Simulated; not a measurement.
# Structural relaxation of random alloy of the zinc-blende GaAs-AlAs line, x = 0.75 (64 atoms), part 2 of 2

Wanted: the relaxed structure of random alloy of the zinc-blende GaAs-AlAs line, x = 0.75 (64 atoms) and its electronic structure.

Kohn-Sham DFT, PBE, PAW (set soft_2), plane waves.

The cell: 8 Ga, 32 As and 24 Al. The host structure and its lattice constant were typed by rule, without a check against the phase diagram. Only the Γ point is sampled in the main run, in a cell whose shortest periodic width is 11 Å.

So far. Step 6 (K-mesh 2×2×2): Forces differ from those of the single point at the relaxed geometry by 2.7 meV/Å r.m.s.; the energy by -68 meV/atom, the pressure by -0.19 GPa and the gap by +0.012 eV. It took 16 min and 8 cycles; the reference's time can't be set against it, since the two runs asked for unlike analyses. Step 7 (Functional HSE06): Forces differ from those of the single point at the relaxed geometry by 13 meV/Å r.m.s.; the pressure by -1.8 GPa and the gap by +0.85 eV.

### Step 7. Functional HSE06 (continued)

Löwdin charges by element (they lack the spilled electrons, 0.026 e an atom on average):

| element | coordination | atoms | mean charge (e) | spread | least | most |
| --- | --- | --- | --- | --- | --- | --- |
| Al | all | 24 | 0.435 | 0.0011 | 0.433 | 0.437 |
| As | all | 32 | -0.309 | 0.0611 | -0.386 | -0.231 |
| Ga | all | 8 | 0.134 | 9.0e-4 | 0.133 | 0.136 |

Charge against the make-up of the first shell:

| Al neighbours of As | atoms | mean charge (e) |
| --- | --- | --- |
| 2 | 10 | -0.232 |
| 3 | 12 | -0.309 |
| 4 | 10 | -0.386 |

Density of states as counts of states in windows of 1 eV (from the Fermi level), total and the larger projections:

```csv
from (eV),to (eV),total,As p,Al p,Al s,Ga p,As s
-18,-17,2.6,0.0,0.0,0.0,0.0,0.0
-17,-15,0.0,0.0,0.0,0.0,0.0,0.0
-15,-14,1.8,0.0,0.0,0.5,0.0,1.1
-14,-13,12.2,0.4,1.9,1.6,0.6,7.0
-13,-12,32.1,0.7,5.2,2.8,1.7,20.4
-12,-11,18.0,0.0,3.4,0.0,1.2,13.1
-11,-8,0.0,0.0,0.0,0.0,0.0,0.0
-8,-7,16.1,7.9,1.1,2.3,0.3,0.3
-7,-6,28.8,15.1,1.6,8.4,0.5,1.5
-6,-5,5.2,2.7,0.4,1.4,0.1,0.4
-5,-4,58.8,35.6,12.2,3.6,4.1,2.0
-4,-3,13.2,8.6,3.3,0.0,1.2,0.0
-3,-2,53.7,39.8,10.0,0.0,3.4,0.0
-2,-1,15.6,12.5,1.7,0.0,1.2,0.0
-1,0,0.7,0.6,0.0,0.0,0.0,0.0
0,1,0.7,0.0,0.3,0.0,0.1,0.1
1,2,22.6,3.0,5.2,4.1,1.3,3.8
2,3,27.1,4.0,9.7,4.5,3.0,2.2
3,4,28.1,5.3,8.7,3.9,2.5,2.1
4,5,29.9,7.5,10.5,1.1,3.5,0.0
```

Between -26 and -18 eV lie 77 more states.

The stored curve holds about 336 of the 656 electrons; the rest, give or take the few that broadening carries across the Fermi level, lie in deeper levels below its range.

The levels nearest the highest filled one (over half full), pooled over k-points and spins:

| level less the highest filled one (eV) | occupation |
| --- | --- |
| -0.915 | 2 |
| -0.913 | 2 |
| -0.908 | 2 |
| -0.0035 | 2 |
| -0.0015 | 2 |
| 0 | 2 |
| 2.14 | 0 |
| 2.14 | 0 |
| 2.14 | 0 |
| 2.18 | 0 |
| 2.34 | 0 |
| 2.43 | 0 |

### Step 8. Functional r2SCAN (500 eV)

The meta-GGA r2SCAN uses the kinetic energy density as well as the density and its gradient. Besides, the cutoff goes from 420 to 500 eV.

This step: Kohn-Sham DFT, r2SCAN, PAW (set soft_2), plane waves.

input.yaml reads:

```yaml
crystal:
  lattice:
    - [11.47516, -0.00044, 0.00054]
    - [-0.00044, 11.47411, -0.00051]
    - [0.00054, -0.00051, 11.47471]
  atoms:
    [... the 64 atom lines of step 5 ...]
kpoints:
  mp_grid: { grid: [1, 1, 1] }
hamiltonian:
  xc: r2scan
scf:
  occupations: { method: fermi_dirac, width: 0.025 }
output:
  forces: true
  stress: true
  populations: true
  dos:
    method: { smearing: { sigma: 0.08 } }
    de: 0.05
    projected: { site_lists: { Al: [Al], As: [As], Ga: [Ga] } }
  eigenvalues: true
```

On the command line:

```console
$ dft run input.yaml --threads 4 --pin off --max-ram 8192MiB --backend cpu --events-out ev --progress --plain --runs-dir out
```

It took 4.5 min on 4 threads of Intel Xeon at 2.50GHz (Skylake/Cascade Lake), shared host; peak memory 4.4 GiB.

Geometry and reference: those of the single point at the relaxed geometry.

Forces differ from those of the single point at the relaxed geometry by 19 meV/Å r.m.s.; the pressure by -2.1 GPa and the gap by +0.52 eV. It took 4.5 min and 9 cycles; the reference's time can't be set against it, since the two runs asked for unlike analyses.

### Step 9. Functional PBEsol

PBEsol restores the gradient expansion of exchange for slowly varying densities and usually gives shorter bonds in solids than PBE.

This step: Kohn-Sham DFT, PBEsol, PAW (set soft_2), plane waves.

input.yaml, as its differences from that of step 8:

```diff
@@ -10,3 +10,3 @@
 hamiltonian:
-  xc: r2scan
+  xc: pbesol
 scf:
```

Wall time 2.1 min (4 threads); peak memory 2 GiB; 2.9 min of CPU time.

Geometry and reference: those of the single point at the relaxed geometry.

Forces differ from those of the single point at the relaxed geometry by 27 meV/Å r.m.s.; the pressure by -2.1 GPa and the gap by -0.082 eV.

### Step 10. All settings compared

Differences are against the single point at the relaxed geometry (Kohn-Sham DFT, PBE, PAW (set soft_2), plane waves), whose r.m.s. force component is 0.00179 eV/Å. Energies are set beside the reference only for runs with its functional, potentials and electron count. Times are for 4 threads of Intel Xeon at 2.50GHz (Skylake/Cascade Lake), shared host. The reference's time includes grids, which some other runs skip.

```csv
run,"Δ force, r.m.s. (meV/Å)",Δ energy (meV/atom),Δ pressure (GPa),Δ gap (eV),cycles,time,host memory (GiB)
reference,-,-,-,-,8,2.5 min,2.0
k-mesh 2×2×2,2.66,-67.9,-0.190,0.0116,8,16 min,6.4
functional HSE06,13.3,-,-1.82,0.853,23,32 min,4.5
functional r2SCAN (500 eV),19.0,-,-2.10,0.518,9,4.5 min,4.4
functional PBEsol,27.4,-,-2.14,-0.0823,8,2.1 min,2.0
```

### Step 11. Outcome

```json
{
  "energy change in the relaxation": "-5.013 meV/atom",
  "r.m.s. displacement": "0.031 Å",
  "largest displacement": "0.062 Å",
  "free energy per atom": "-3102.8920 eV/atom",
  "density": "3.96 g/cm³",
  "pressure": "0.02533 GPa",
  "r.m.s. force component": "0.00179 eV/Å",
  "gap (highest filled to lowest empty level)": "1.282 eV",
  "wall time of the 7 DFT runs": "64 min"
}
```

Relaxation lowers the energy by 5.01 meV/atom and moves atoms by 0.031 Å r.m.s.; the r.m.s. force component goes from 0.22 to 0.0018 eV/Å. Displacements are taken in the final cell, so they leave out its strain. By the final cutoffs no bond was broken or made. The cell grew by 0.1 % in volume. From the first step to the last the energy fell by 0.321 eV, across changes of basis, and the largest move was 0.06 Å (As2). The As-Ga bonds go from 2.487 Å (spread 0.026) to 2.491 Å (spread 0.001). Counting bonds as in the table, all Al atoms have 4, all As atoms have 4 and all Ga atoms have 4 bonded neighbours. Between filled and empty levels lie 1.28 eV (at Γ alone); a semilocal functional tends to put such gaps too low.

Among the changes of functional, dispersion, potentials or spin set against this reference, functional PBEsol moves the forces most, by 27 meV/Å r.m.s. The gap changes by +0.85 eV with HSE06.

[Logs are printed without paths, hosts, clocks, repeated set-up lines and the standing remarks that a program may print on its own settings, such as how far it seeks lower states.]

[Hosts, paths, dates, database ids (printed as entryN), source tags and the programs' standing remarks are cut or masked in the printed files.]
